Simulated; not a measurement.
**Ba2H3F (built on the sites of a database entry of Ba2H3I): phonon inputs changed**

Which inputs matter for the phonons of Ba2H3F (built on the sites of a database entry of Ba2H3I), and which break the run?

Main program and level: unnamed code; DFT PBEsol, scalar-relativistic, plane waves, PAW.

The structure was built from a prototype and need not be the compound's stable phase.

**1. The starting structure**

The structure is trigonal, space group P-3m1 (No. 164). Conventional cell: a = 4.294 Å, b = 4.294 Å, c = 5.979 Å, α = 90.00°, β = 90.00°, γ = 120.00°. Nearest to Ba lie 7 H at 2.49 to 2.89 Å and 3 F at 2.90 Å. Nearest to H lie 4 Ba at 2.49 to 2.74 Å and 3 H at 2.77 Å. Nearest to H lie 6 H at 2.77 Å and 6 Ba at 2.89 Å. Nearest to F lie 6 Ba at 2.90 Å. Farther neighbours and most contacts between anions are not listed.

**2. Linear response at the zone centre**

The cell comes from relaxations at this level that are not shown. The zone centre comes first: it holds the modes that light can see, as far as symmetry allows. The response to a homogeneous field gives the Born charges and the dielectric tensor.

input.yaml

```yaml
crystal:
  lattice:
    - [4.2935918184, 2.8188e-06, 0.0]
    - [-2.1467983504, 3.7183581789, 0.0]
    - [0.0, 0.0, 5.9791168191]
  atoms:
    - { symbol: Ba, position: [0.6666666667, 0.3333333333, 0.7496983071] }
    - { symbol: Ba, position: [0.3333333333, 0.6666666667, 0.2503016929] }
    - { symbol: H, position: [0.6666666667, 0.3333333333, 0.2920896742] }
    - { symbol: H, position: [0.3333333333, 0.6666666667, 0.7079103258] }
    - { symbol: H, position: [0.0, 0.0, 0.5] }
    - { symbol: F, position: [0.0, 0.0, 0.0] }
kpoints:
  mp_grid: { grid: [6, 6, 4] }
hamiltonian:
  xc: pbesol
scf:
  occupations: { method: fixed }
output:
  eigenvalues: true
phonons:
  method: dfpt
  dielectric: true
  rigid_motions: translations
```

The run is started by

```bash
> dft run input.yaml --threads 8 --pin off --max-ram 14336MiB --backend cpu --events-out ev --progress --plain --runs-dir out
```

Numbers of over 12 decimals in the logs are rounded to 6 here.

The program printed:

```text
Engine: dft, aarch64-unknown-linux-gnu
Pseudopotentials: kind: paw
Pseudopotential: Ba, paw, valence charge 10, recommended cutoff 420 eV (normal), Ba.paw
Pseudopotential: H, paw, valence charge 1, recommended cutoff 420 eV (normal), H.paw
Pseudopotential: F, paw, valence charge 7, recommended cutoff 420 eV (normal), F.paw
Functional definition: PBEsol
  exchange = pbesol_x
  correlation = pbesol_c
Crystal: 6 atoms, lattice volume = 95.457 Å³
Basis set: ecut = 420 eV, 1885 PW (Γ), exchange–correlation on 60×60×80 points (8 copies of the dense FFT grid, shifted against one another)
Bands: 21, of which v1, the nominal top of the filled ones, is band 15 counted from 1 (14 counted from 0)
Symmetry: 12 space group operations
k-points: 47 of 144 (irreducible under 2 space group operations, time reversal used)
Non-local potential: Ba, projectors of the file, l = 0: 3, l = 1: 2, l = 2: 2, l = 3: 2
Non-local potential: H, projectors of the file, l = 0: 2, l = 1: 1
Non-local potential: F, projectors of the file, l = 0: 2, l = 1: 2, l = 2: 1
PAW form: soft (Blöchl's): semilocal exchange-correlation on the pseudo side does not see the compensation charge
PAW frozen core: Ba, regenerated for the run's functional, and the local potential with it (the file was generated under x = pbe(κ = 0.804, μ = 0.219515), c = pbe(β = 0.066725))
PAW frozen core: F, regenerated for the run's functional, and the local potential with it (the file was generated under x = pbe(κ = 0.804, μ = 0.219515), c = pbe(β = 0.066725))
PAW one-centre angular grid: Ba, 194 points (default); XC on 64 Gauss nodes
PAW one-centre angular grid: H, 110 points (default); XC on 64 Gauss nodes
PAW one-centre angular grid: F, 110 points (default); XC on 64 Gauss nodes
Initial density: superposition of atomic densities (neutral atoms: chi_scale 0, normalization atom), corrected by the library's trained network
Initial wavefunctions: pseudopotential atomic-orbital guess
Functional: x = pbesol(κ = 0.804, μ = 0.123457), c = pbesol(β = 0.046)
SCF iter   1: F=—  HF=-12577.771840 eV  |F-HF|=—  |Δ(HF+E_count)|=         —  Δρ=9.38e-3  dr2=6.18e-2  ethr=1.77e-3  ⟨swp⟩=4.7  Hψ=4478  notcnv=0  defer=183
preconditioner: auto → Resta (q_TF=auto, 2.250 Å⁻¹)  ε∞=3.5  [insulator: Δε(μ)=1.669 eV  Ē_g=11.811 eV  n_scr=22 (ndim 8)  ℏωp=18.6 eV  f_vac=0.000  ε∞_Penn≈3.5]
SCF iter   2: F=—  HF=-12577.755990 eV  |F-HF|=—  |Δ(HF+E_count)|=   1.58e-2  Δρ=3.47e-3  dr2=8.75e-3  ethr=2.06e-4  ⟨swp⟩=2.0  Hψ=2069  notcnv=0  defer=187
SCF iter   3: F=—  HF=-12577.754293 eV  |F-HF|=—  |Δ(HF+E_count)|=   1.70e-3  Δρ=1.39e-3  dr2=1.64e-3  ethr=2.92e-5  ⟨swp⟩=2.3  Hψ=1360  notcnv=0  defer=187
SCF iter   4: F=—  HF=-12577.754052 eV  |F-HF|=—  |Δ(HF+E_count)|=   2.41e-4  Δρ=2.60e-4  dr2=4.78e-5  ethr=5.48e-6  ⟨swp⟩=2.1  Hψ=1292  notcnv=0  defer=187
SCF iter   5: F=—  HF=-12577.754077 eV  |F-HF|=—  |Δ(HF+E_count)|=   2.55e-5  Δρ=7.56e-5  dr2=6.78e-6  ethr=1.59e-7  ⟨swp⟩=2.1  Hψ=1418  notcnv=0  defer=119
SCF iter   6: F=—  HF=-12577.754077 eV  |F-HF|=—  |Δ(HF+E_count)|=   5.89e-8  Δρ=1.98e-5  dr2=5.59e-7  ethr=2.26e-8  ⟨swp⟩=2.9  Hψ=1680  notcnv=0  defer=78
SCF iter   7: F=—  HF=-12577.754079 eV  |F-HF|=—  |Δ(HF+E_count)|=   1.26e-6  Δρ=2.91e-6  dr2=8.82e-9  ethr=1.86e-9  ⟨swp⟩=2.0  Hψ=1486  notcnv=0  defer=76
SCF iter   8: F=—  HF=-12577.754079 eV  |F-HF|=—  |Δ(HF+E_count)|=  3.49e-10  Δρ=3.51e-7  dr2=1.09e-10  ethr=2.94e-11  ⟨swp⟩=2.0  Hψ=1568  notcnv=0  defer=76
SCF iter   9: F=-12577.754079 eV  HF=-12577.754079 eV  |F-HF|=3.64e-12  |Δ(HF+E_count)|=  6.37e-11  Δρ=5.82e-8  dr2=4.96e-12  ethr=1.00e-12  ⟨swp⟩=12.8  Hψ=7542  notcnv=0
SCF 1 converged in 9 iterations: F = -12577.754079 eV  dr2 = 4.96e-12
  greatest PAW one-centre occupation: 0.955 electrons in one spin orbital (limit 2), on the Ba atom at site 1 (counted from 0), in its partial waves of l = 0
DFPT response loops at Γ: preconditioner auto → Resta (q_TF=auto, 2.250 Å⁻¹)  ε∞=5.8 (no band partly filled); β = 1.00, the filter's whole step (`scf.mixing.beta` (0.50) is not read by the response loops at its default; to damp them type it under 1.00, their step now; it binds the ground state too); Broyden in place of MSR1
── the response to a field inside a basis, on 6×6×4 k-points: an SCF that follows is theirs, and a resumed run solves both again ──
Bands: 16, of which v1, the nominal top of the filled ones, is band 15 counted from 1 (14 counted from 0)
k-points: 42 of 144 (irreducible under 4 space group operations)
Initial density: handed on by an earlier stage of this run
Initial wavefunctions: pseudopotential atomic-orbital guess (no wavefunctions were taken with the density)
Eigensolver: Dense (42 Hₖ)
SCF iter   1: F=—  HF=-12577.752229 eV  |F-HF|=—  |Δ(HF+E_count)|=         —  Δρ=3.21e-4  dr2=2.20e-5  ethr=1.00e-1
preconditioner: auto → Resta (q_TF=auto, 2.250 Å⁻¹)  ε∞=4.1  [insulator: Δε(μ)=2.207 eV  Ē_g=10.502 eV  n_scr=22 (ndim 8)  ℏωp=18.6 eV  f_vac=0.000  ε∞_Penn≈4.1]
SCF iter   2: F=—  HF=-12577.752228 eV  |F-HF|=—  |Δ(HF+E_count)|=   9.70e-7  Δρ=1.24e-4  dr2=7.36e-6  ethr=7.35e-8
SCF iter   3: F=—  HF=-12577.752228 eV  |F-HF|=—  |Δ(HF+E_count)|=   4.31e-7  Δρ=6.77e-5  dr2=9.77e-7  ethr=2.45e-8
SCF iter   4: F=-12577.752229 eV  HF=-12577.752229 eV  |F-HF|=6.08e-9  |Δ(HF+E_count)|=   4.13e-7  Δρ=4.53e-6  dr2=1.72e-8  ethr=3.26e-9
SCF 1 converged in 4 iterations: F = -12577.752229 eV  dr2 = 1.72e-8
DFPT response loops at Γ: preconditioner auto → Resta (q_TF=auto, 2.250 Å⁻¹)  ε∞=5.2 (no band partly filled); β = 1.00, the filter's whole step (`scf.mixing.beta` (0.50) is not read by the response loops at its default; to damp them type it under 1.00, their step now; it binds the ground state too); Broyden in place of MSR1
WARN: field response: ε∞ stands inside a basis, on 6×6×4 points; the force constants stand on the 6×6×4 k-mesh, whose period is 12.93 times the interband length at k = (0.0000, 0.0000, -0.5000), direct gap 2.804 eV, under 14: take them and everything formed from them as unconverged, and compare with a denser kpoints.mp_grid
SCF converged after 9 iterations
Free energy (F): -12577.754079 eV
Harris-Foulkes:  -12577.754079 eV  (|F-HF|=3.64e-12)
Internal energy: -12577.754079 eV  (E = F + TS)
E sigma→0 (E₀):  -12577.754079 eV
Fermi energy:    7.771586 eV
--- Per-component energies (eV) ---
  E_band       = -107.087330
  E_kinetic    = 584.992447
  E_local      = -1188.118906  (includes V_loc(G=0)·N_el)
  E_nonlocal   = 194.278613
  E_hartree    = 426.402393
  E_xc         = -441.067436
  E_vxc        = -410.059397  (∫ρ·V_xc dr)
  E_paw        = -10475.557575  (= ΣΔE_a)
  E_vpaw       = -140.983490  (= ΣTr[D̂ρ^β])
  E_aug_tail   = -0.001369  (compensation charges beyond the density's cutoff)
  E_ewald      = -1679.027556
  E_core_change = 0.345309  (= ΣΔE_core)
  E_smearing   = -0.000000  (= −TS)
  E_closure    = -0.000000  (closes the sum)
  Σ components = -12577.754079   (vs F -12577.754079, Δ=0.00e0)
--- Band table (eV; the first three rows and the last of 47) ---
  k-point 0: bands = [... 11 lower, 2.8462, 3.9475, 5.0764, 7.7716, 11.1535, 11.1535, 11.4751, 11.4751, ... 2 higher]
  k-point 1: bands = [... 11 lower, 2.8327, 4.3886, 5.1650, 7.6982, 10.5980, 10.5980, 11.4676, 11.5257, ... 2 higher]
  k-point 2: bands = [... 11 lower, 2.8192, 5.0409, 5.0670, 7.5483, 10.3521, 10.3521, 11.3355, 11.5727, ... 2 higher]
  k-point 46: bands = [... 11 lower, 3.1734, 5.6413, 5.8767, 6.1158, 10.5826, 10.8113, 11.6345, 12.1508, ... 2 higher]
--- Phonons (Γ-DFPT): 8 representative perturbations + reference, on 47 of 144 k-points (Σ response iterations 30) ---
  k mesh reduced under 2 symmetry operations, with k and −k counted as one. Each operation leaves every solved perturbation unchanged. A smaller set is not considered because the run solves the response to a homogeneous field
  ASR residual: 1.210e-5 → 0.000e0 eV/Å²; symmetrization residual: 7.257e-5 eV/Å²
  ASR residual per site (eV/Å²): 1.21e-5 1.21e-5 1.10e-5 1.10e-5 7.18e-6 7.28e-6
  Γ frequencies (cm⁻¹): 0.00 0.00 0.00 76.97 76.97 110.10 125.08 125.08 158.96 432.79 494.51 494.51 500.93 736.47 1008.81 1008.81 1011.99 1011.99
  ε∞ (high-frequency dielectric tensor):
        4.752388    -0.000000     0.000000
       -0.000000     4.752388    -0.000000
        0.000000    -0.000000     4.270087
  ε⁰ (static dielectric tensor: ions relaxed, cell fixed):
       17.174418     0.000000    -0.000000
        0.000000    17.174418    -0.000000
       -0.000000    -0.000000    21.768216
  ε⁰ − ε∞ (ionic part):
       12.422029     0.000000    -0.000000
        0.000000    12.422029    -0.000000
       -0.000000    -0.000000    17.498129
  softest optical mode at Γ: 76.97 cm⁻¹; the repairs (sum rule, projections) moved no ω² at Γ by more than (18.85 cm⁻¹)²
  Born effective charges Z* (e; rows j = field, columns β = displacement):
    site 0:
         2.46335   -0.00000    0.00000
        -0.00000    2.46335   -0.00000
         0.00000   -0.00000    2.22855
    site 1:
         2.46335   -0.00000    0.00000
        -0.00000    2.46335   -0.00000
         0.00000   -0.00000    2.22855
    site 2:
        -1.02453    0.00000   -0.00000
         0.00000   -1.02453    0.00000
        -0.00000    0.00000   -1.05140
    site 3:
        -1.02453    0.00000   -0.00000
         0.00000   -1.02453    0.00000
        -0.00000    0.00000   -1.05140
    site 4:
        -1.29054    0.00000   -0.00000
         0.00000   -1.29054    0.00000
        -0.00000    0.00000   -0.74831
    site 5:
        -1.58711    0.00000   -0.00000
         0.00000   -1.58711    0.00000
        -0.00000    0.00000   -1.60599
  Z* charge neutrality: 4.041e-3 e pre-enforcement
  solved inside a basis spanned on kpoints, on 6×6×4 k-points, its susceptibility summed on 12×12×8: ε∞ is read to err by 1.5e-2, Z* by 1.8e-2 e (field_mesh: kpoints solves on kpoints); Z* is corrected for what the basis lacks
  optical modes at Γ without the LO–TO term, one row a degenerate level:
      ω (cm⁻¹)  modes    IR ((D/Å)²/amu)
         76.97      2             0.0000
        110.10      1             0.0000
        125.08      2             9.5985
        158.96      1            13.6099
        432.79      1            41.1629
        494.51      2           105.8630
        500.93      1             0.0000
        736.47      1            13.4465
       1008.81      2             0.0000
       1011.99      2            67.0695
  optical modes at Γ + LO–TO along q̂ = [1.0000, 0.0000, 0.0000]:
      ω (cm⁻¹)  modes    IR ((D/Å)²/amu)
         76.97      2             0.0000
        110.10      1             0.0000
        125.08      1             4.7993
[...]
optical modes at Γ + LO–TO along q̂ = [0.0000, 1.0000, 0.0000]:
      ω (cm⁻¹)  modes    IR ((D/Å)²/amu)
[...]
1011.99      1            33.5347
       1113.40      1            58.1118
  optical modes at Γ + LO–TO along q̂ = [0.0000, 0.0000, 1.0000]:
      ω (cm⁻¹)  modes    IR ((D/Å)²/amu)
         76.97      2             0.0000
        110.10      1             0.0000
        125.08      2             9.5985
        226.66      1             1.6413
        494.51      2           105.8630
        500.93      1             0.0000
        606.31      1            20.0412
        832.43      1            46.5368
       1008.81      2             0.0000
       1011.99      2            67.0695
```

Elapsed: 23 s, on 8 threads of Arm Neoverse V2, shared host; peak memory 0.8 GiB.

The column dr2 measures how far the density is from self-consistency, as an energy; F and HF (Harris–Foulkes) agree once it is small.

Numbers from this step:

* gap on the k-mesh: 1.810 eV
* volume per atom: 15.91 Å³
* sum-rule residual before enforcement: 1.21e-5 eV/Å²
* miss of the charge sum rule: 0.004041 e
* estimated error of the dielectric tensor: 0.01488
* estimated error of the Born charges: 0.01845 e
* point group: -3m
* highest optical mode at the zone centre (no LO-TO term): 1012 cm⁻¹
* lowest optical zone-centre mode: 76.97 cm⁻¹
* mean high-frequency dielectric constant: 4.592
* largest Born charge (third of the trace): 2.385 e
* mean static dielectric constant: 18.71
* top of the zone-centre spectrum with the field: 1113 cm⁻¹

Without the LO-TO term. Patterns of degenerate modes are one choice out of their space. The modes at Γ (shares of kinetic energy by element, %):

```
mode  frequency (cm⁻¹)  symmetry  Ba %  H %  F %
   1               0.0  acoustic    93    1    6
   2               0.0  acoustic    93    1    6
   3               0.0  acoustic    93    1    6
   4              77.0        Eg   100    0    0
   5              77.0        Eg   100    0    0
   6             110.1       A1g    99    1    0
   7             125.1        Eu     7    0   93
   8             125.1        Eu     7    0   93
   9             159.0       A2u     7    4   88
  10             432.8       A2u     0   96    4
  11             494.5        Eu     0   99    0
  12             494.5        Eu     0   99    0
  13             500.9       A1g     1   99    0
  14             736.5       A2u     0   98    2
  15            1008.8        Eg     0  100    0
  16            1008.8        Eg     0  100    0
  17            1012.0        Eu     0   99    0
  18            1012.0        Eu     0   99    0
```

Displacements in mode 4 (77.0 cm⁻¹), the largest set to 1:
```
Ba1  0.09  1.00  0.00
Ba2 -0.09 -1.00  0.00
H3  -0.06 -0.68  0.00
H4   0.06  0.68  0.00
H5   0.00  0.00  0.00
F6   0.00  0.00  0.00
```

Displacements in mode 13 (500.9 cm⁻¹), the largest set to 1:
```
Ba1  0.00  0.00  0.01
Ba2  0.00  0.00 -0.01
H3   0.00  0.00  1.00
H4   0.00  0.00 -1.00
H5   0.00  0.00  0.00
F6   0.00  0.00  0.00
```

Before it was imposed, the acoustic sum rule was missed by 1.2e-5 eV/Å² and the charge sum rule by 0.0040 e. Small misses are needed for a sound result but don't prove that mesh and cutoff are converged. The lowest optical mode is real, 77.0 cm⁻¹.

The log warns of the k mesh: “the force constants stand on the 6×6×4 k-mesh, whose period is 12.93 times the interband length at k = (0.0000, 0.0000, -0.5000), direct gap 2.804 eV, under 14: take them and everything formed from them as unconverged”.

[end of part 1 of 3]

[Logs are printed without paths, hosts, clocks, repeated set-up lines and the standing remarks that a program may print on its own settings, such as how far it seeks lower states.]

[Hosts, paths, dates, database ids (printed as entryN), source tags and the programs' standing remarks are cut or masked in the printed files.]
